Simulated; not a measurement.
# Random alloy of the zinc-blende GaP-InP line, x = 0.875 (64 atoms): from LDA to hybrid functionals, part 2 of 2

What does exact exchange change in random alloy of the zinc-blende GaP-InP line, x = 0.875 (64 atoms)?

Kohn-Sham DFT, PBE, PAW (set soft_2), plane waves.

The cell: 28 In, 32 P and 4 Ga. The host structure and its lattice constant were typed by rule, without a check against the phase diagram. Sampling is at Γ alone, for a cell whose shortest periodic width is 12 Å.

So far. Step 9 (A run with a doubtful setting): The refusal is over memory: the job needs 8.76 GiB where 8.00 GiB were allowed. The doubtful key itself was never put to the test. Step 10 (Other settings): Forces differ from the reference by 7.6 meV/Å r.m.s., 2.1 % of their size.

## 12. What the reference run shows

The comparisons rest on this run, so its electronic structure is set out here.

Length of the force by element:

```
element  coordination  atoms  mean length of the force (eV/Å)  spread   least   most
     Ga           all      4                            0.201  0.0897  0.0819  0.332
     In           all     28                            0.296   0.161  0.0567  0.752
      P           all     32                            0.668   0.454   0.094   1.72
```

Löwdin charges by element (they lack the spilled electrons, 0.021 e an atom on average):

```
element  coordination  atoms  mean charge (e)  spread   least    most
     Ga           all      4            0.119  7.0e-4   0.118   0.120
     In           all     28            0.323  0.0016   0.319   0.327
      P           all     32           -0.256  0.0344  -0.284  -0.178
```

Charge against the make-up of the first shell:

```
In neighbours of P  atoms  mean charge (e)
                 2      3           -0.179
                 3     10           -0.229
                 4     19           -0.282
```

States in the cell by windows of 1 eV, zero at the Fermi level; the larger projections on atomic orbitals stand beside the total:

```
from (eV)  to (eV)  total   P p  In p  In s   P s   In d  Ga d
      -16      -15    0.0   0.0   0.0   0.0   0.0    0.0   0.0
      -15      -14  319.9   1.6   0.4   0.1   2.3  275.5  39.8
      -14      -12    0.0   0.0   0.0   0.0   0.0    0.0   0.0
      -12      -11    2.0   0.0   0.0   0.8   1.1    0.0   0.0
      -11      -10   37.3   1.1   7.4   5.5  20.3    1.3   0.0
      -10       -9   24.7   0.1   5.7   0.7  15.9    1.2   0.0
       -9       -7    0.0   0.0   0.0   0.0   0.0    0.0   0.0
       -7       -6    5.6   2.5   0.2   1.4   0.0    0.0   0.0
       -6       -5   34.1  15.5   2.3  12.3   1.6    0.1   0.0
       -5       -4   10.3   4.7   0.8   3.4   1.1    0.1   0.0
       -4       -3   46.8  26.9  11.2   3.8   2.4    0.4   0.0
       -3       -2   25.2  16.2   6.6   0.5   0.1    0.1   0.0
       -2       -1   64.0  49.2  11.9   0.0   0.0    0.6   0.0
       -1        0    6.0   5.4   0.4   0.0   0.0    0.1   0.0
        0        1    4.9   0.4   0.6   1.6   1.5    0.0   0.0
        1        2   17.3   3.1   4.7   3.0   2.9    0.1   0.0
        2        3   47.9  11.3  13.1  10.7   5.7    0.1   0.0
        3        4   18.9   6.3   6.3   2.9   0.0    0.0   0.0
```

The curve was stored every 0.100 eV, coarse against its broadening of 0.08 eV, so these counts are rough.

The levels nearest the highest filled one (over half full), pooled over k-points and spins:

```
level less the highest filled one (eV)  occupation
                                -0.919           2
                                -0.902           2
                                -0.899           2
                               -0.0273        1.99
                               -0.0253        1.99
                                     0        1.99
                                 0.471       0.026
                                  1.17           0
                                  1.29           0
                                  1.33           0
                                  1.43           0
                                  1.75           0
```

Electrostatic potential energy in the ac plane at fractional y = 0.000, with atoms of In and Ga within 0.2 Å of it. With pseudopotentials it is smooth inside the atoms' cores, unlike the true potential.

Values in eV, 13 rows by 16 columns, each cell a mean:
```
-26  -2   9  10  11  10   6 -10 -12   3  10  11  11  10   5 -20
  6   8   9   7   6   9   9   8   8   9   9   7   7   9   9   7
 11  10   4 -21 -25   0   9  11  11  10   4 -20 -24   0   9  11
 11  10   2 -27 -30  -3   9  11  11  10   2 -27 -30  -3   9  11
  9   9   8   4   3   8   9  10   9   9   8   3   2   8   9   9
-15   3   9  10  10  10   7  -4  -7   5  10  10  10  10   6 -10
-34  -7   9  11  11  10   4 -14 -16  -1  10  11  11  10   2 -29
 -7   5   9  10  10  10   8   2   0   7  10  10  10  10   7  -3
 10  10   8   1  -1   7  10  10  10  10   8  -2  -4   6   9  10
 11  10   4 -15 -16  -1  10  11  11  10   1 -30 -33  -6   9  11
 10  10   7  -4  -6   5  10  11  11  10   6 -13 -17   2   9  10
  3   8   9  10  10  10   9   6   5   9   9   9   8   9   8   4
-31  -5   9  11  11  10   5 -13 -14   1  10  11  11  10   4 -25
```
Columns run along a (11.8 Å; values clipped at the 3rd and 97th percentile), rows up along c (11.8 Å). Atoms in or near the plane, at fractional coordinates: In at (0.00, 0.00), Ga at (0.25, 0.25), In at (0.00, 0.50), In at (0.25, 0.75), Ga at (0.50, 0.00), In at (0.75, 0.25), Ga at (0.50, 0.50), In at (0.75, 0.75).

Valence density in the ac plane at fractional y = 0.000, with atoms of In and Ga within 0.2 Å of it. It is the smooth field of the valence electrons, not physical close to the nuclei.

Ten steps, logarithmic in the rise over the least value, from '0' (0 e/Å³) to '9' (32 e/Å³), each cell a mean:
```
653100000000002587310000000000146
321000000000001122100000000000113
000000000000000000000000000000000
000000111110000000000001111000000
000001245421000000000013553100000
000001467641000000000125775200000
000001356531000000000025664200000
000000123210000000000012332100000
000000000000000000000000000000000
110000000000000011000000000000011
542100000000001354210000000000124
763100000000002698410000000000146
653100000000002587310000000000146
321000000000001122100000000000113
000000000000000000000000000000000
000000011100000000000001111000000
000000135310000000000013443100000
000001379831000000000025775200000
000001268621000000000025665200000
000000112110000000000012332100000
000000000000000000000000000000000
110000000000000010000000000000011
542100000000001243210000000000124
763100000000002698410000000000146
```
Columns run along a (11.8 Å), rows up along c (11.8 Å). Atoms in or near the plane, at fractional coordinates: In at (0.00, 0.00), Ga at (0.25, 0.25), In at (0.00, 0.50), In at (0.25, 0.75), Ga at (0.50, 0.00), In at (0.75, 0.25), Ga at (0.50, 0.50), In at (0.75, 0.75).

Mean Löwdin charges: Ga +0.12, In +0.32, P -0.26 e. Charges this small depend on the projection, at times even in sign. The charge on P changes by -0.052 e for each In neighbour that takes the place of another kind, on average.

## 13. Structure statistics

These statistics describe the geometry on which the runs were made.

Density 4.52 g/cm³, 25.72 Å³ an atom.

Pair distribution functions g(r), in bins of 0.2 Å:

```
r (Å)  total    P-P   P-In   P-Ga  In-In  In-Ga  Ga-Ga
 2.40   0.10   0.00   0.24   0.00   0.00   0.00   0.00
 2.60   6.17   0.00  12.32  12.53   0.00   0.00   0.00
 2.80   0.00   0.00   0.00   0.00   0.00   0.00   0.00
 3.00   0.00   0.00   0.00   0.00   0.00   0.00   0.00
 3.20   0.00   0.00   0.00   0.00   0.00   0.00   0.00
 3.40   0.00   0.00   0.00   0.00   0.00   0.00   0.00
 3.60   0.00   0.00   0.00   0.00   0.00   0.00   0.00
 3.80   0.00   0.00   0.00   0.00   0.00   0.00   0.00
 4.00   0.00   0.00   0.00   0.00   0.00   0.00   0.00
 4.20   7.04  14.07   0.00   0.00  14.09  14.07  14.20
 4.40   0.00   0.00   0.00   0.00   0.00   0.00   0.00
 4.60   0.00   0.00   0.00   0.00   0.00   0.00   0.00
 4.80   3.02   0.00   6.10   5.60   0.00   0.00   0.00
 5.00   2.10   0.00   4.16   4.64   0.00   0.00   0.00
 5.20   0.00   0.00   0.00   0.00   0.00   0.00   0.00
 5.40   0.00   0.00   0.00   0.00   0.00   0.00   0.00
 5.60   0.00   0.00   0.00   0.00   0.00   0.00   0.00
 5.80   0.74   1.56   0.00   0.00   1.41   1.35   2.37
 6.00   1.02   1.97   0.00   0.00   2.14   2.00   2.33
 6.20   0.00   0.00   0.00   0.00   0.00   0.00   0.00
 6.40   2.94   0.00   5.88   5.80   0.00   0.00   0.00
 6.60   0.02   0.00   0.03   0.12   0.00   0.00   0.00
 6.80   0.00   0.00   0.00   0.00   0.00   0.00   0.00
 7.00   0.00   0.00   0.00   0.00   0.00   0.00   0.00
 7.20   4.65   9.32   0.00   0.00   9.24   9.85   6.25
 7.40   0.04   0.10   0.00   0.00   0.09   0.00   0.00
 7.60   2.46   0.00   4.92   4.96   0.00   0.00   0.00
 7.80   0.32   0.00   0.65   0.60   0.00   0.00   0.00
```

Bonds by pair of elements; cutoffs follow the first minimum of g(r), held within bounds set by covalent radii, and pairs that aren't listed don't count as bonded:

```
pair A-B  cutoff (Å)  bonds  mean length (Å)  spread (Å)  shortest (Å)  B about A  A about B
    P-In        2.98    112             2.56       0.026          2.46        3.5          4
    P-Ga        3.02     16             2.56        0.03          2.53        0.5          4
```

How many atoms have how many bonded neighbours:

```
element  mean   4
     Ga     4   4
     In     4  28
      P     4  32
```

Rings of the network by King's shortest-path rule, up to 12 atoms, one path for each pair of neighbours; H, halogens, alkali and alkaline-earth atoms are left out, and the last column divides by all other atoms, bonded or not:

```
ring size (atoms)  rings  per network atom
                6    126              1.97
```

For some of the pairs, g(r) has its first main peak near 4.17 Å (P-P), 2.55 Å (P-In), 2.56 Å (P-Ga), 4.17 Å (In-In) and 4.18 Å (In-Ga). By these cutoffs all Ga atoms have 4, all In atoms have 4 and all P atoms have 4 bonded neighbours. All rings counted have 6 atoms.

The surroundings of P24, which bears the longest force, nearest first, numbered as they follow in the input and with coordinates relative to it.

```
atom      x      y      z  distance (Å)  bonds  Löwdin charge (e)     Fx     Fy  Fz (eV/Å)
 P24   0.00   0.00   0.00          0.00      4              -0.18   0.54   1.54       0.52
In23  -1.43  -1.42  -1.42          2.46      4               0.32  -0.44  -0.43      -0.43
 Ga5  -1.45   1.50   1.51          2.58      4               0.12  -0.02   0.08      -0.20
Ga33   1.50   1.51  -1.48          2.59      4               0.12  -0.01   0.01       0.08
In51   1.50  -1.50   1.51          2.60      4               0.32   0.17   0.55      -0.09
 P30   0.04  -2.92  -2.92          4.13      4              -0.28  -0.19   0.01      -0.10
 P28  -2.93   0.03  -2.93          4.14      4              -0.28   0.16  -0.27       0.00
 P22   0.02  -2.91   2.96          4.15      4              -0.28   0.08  -0.38       0.27
 P18  -2.93  -2.95   0.00          4.16      4              -0.28   0.04   0.42       0.10
 P20  -2.91   0.03   2.98          4.16      4              -0.22   0.48   0.44      -0.74
```

The column of bonds counts only the pairs P-In within 2.98 Å, P-Ga within 3.02 Å; other neighbours, such as metal atoms beside each other in a compound, aren't counted, and periodic images can show an atom twice.

## 14. Outcome

```yaml
free_energy_per_atom: -3063.5066 eV/atom
density: 4.524 g/cm³
pressure: 0.5083 GPa
r_m_s_force_component: 0.3554 eV/Å
spacing_of_highest_filled_and_lowest_empty_level: 0.4707 eV
wall_time_of_the_8_dft_runs: 15 min
```

**Reading.** In order of size, the gap is 0.378 eV (PBEsol), 0.471 eV (PBE), 0.901 eV (r2SCAN), 1.29 eV (HSE06), 1.52 eV (B3LYP) and 1.95 eV (PBE0). Not ranked, for another mesh or no clear gap: functional LDA. Among the changes of functional, dispersion, potentials or spin set against this reference, functional LDA moves the forces most, by 29 meV/Å r.m.s. (8.2 %). The gap changes by +0.82 eV with HSE06.

Between filled and empty levels lie 0.471 eV at Γ alone; the mesh holds the band edges only if they fold onto it, so the gap at this level can be narrower or closed, while semilocal functionals tend to narrow gaps against experiment. With the cutoffs above, all Ga atoms have 4, all In atoms have 4 and all P atoms have 4 bonded neighbours.

**Limits.** The geometry was built by rule, was displaced at random and isn't relaxed at this level: its force components are 0.36 eV/Å r.m.s. Charged cells carry a uniform neutralising background, with no correction for images.

Wall times in the study that this comes from, which may hold more runs than are used here (SCF and DOS, In7GaP8, 64 atoms, k-mesh 1×1×1), all on 4 threads of AMD EPYC 9B14 (Zen 4), shared host:

| level | charge | cutoff | wall time |
| --- | --- | --- | --- |
| PBE | 0 | 420 eV | 16 s |
| HSE06 | 0 | 420 eV | 4.5 min |
| r2SCAN | 0 | 500 eV | 37 s |
| LDA | 0 | 420 eV | 14 s |
| PBE0 | 0 | 420 eV | 4.5 min |
| PBEsol | 0 | 420 eV | 15 s |
| B3LYP | 0 | 420 eV | 4.1 min |
| PBE | -1 | 420 eV | 20 s |

[Logs are printed without paths, hosts, clocks, repeated set-up lines and the standing remarks that a program may print on its own settings, such as how far it seeks lower states.]

[Hosts, paths, dates, database ids (printed as entryN), source tags and the programs' standing remarks are cut or masked in the printed files.]
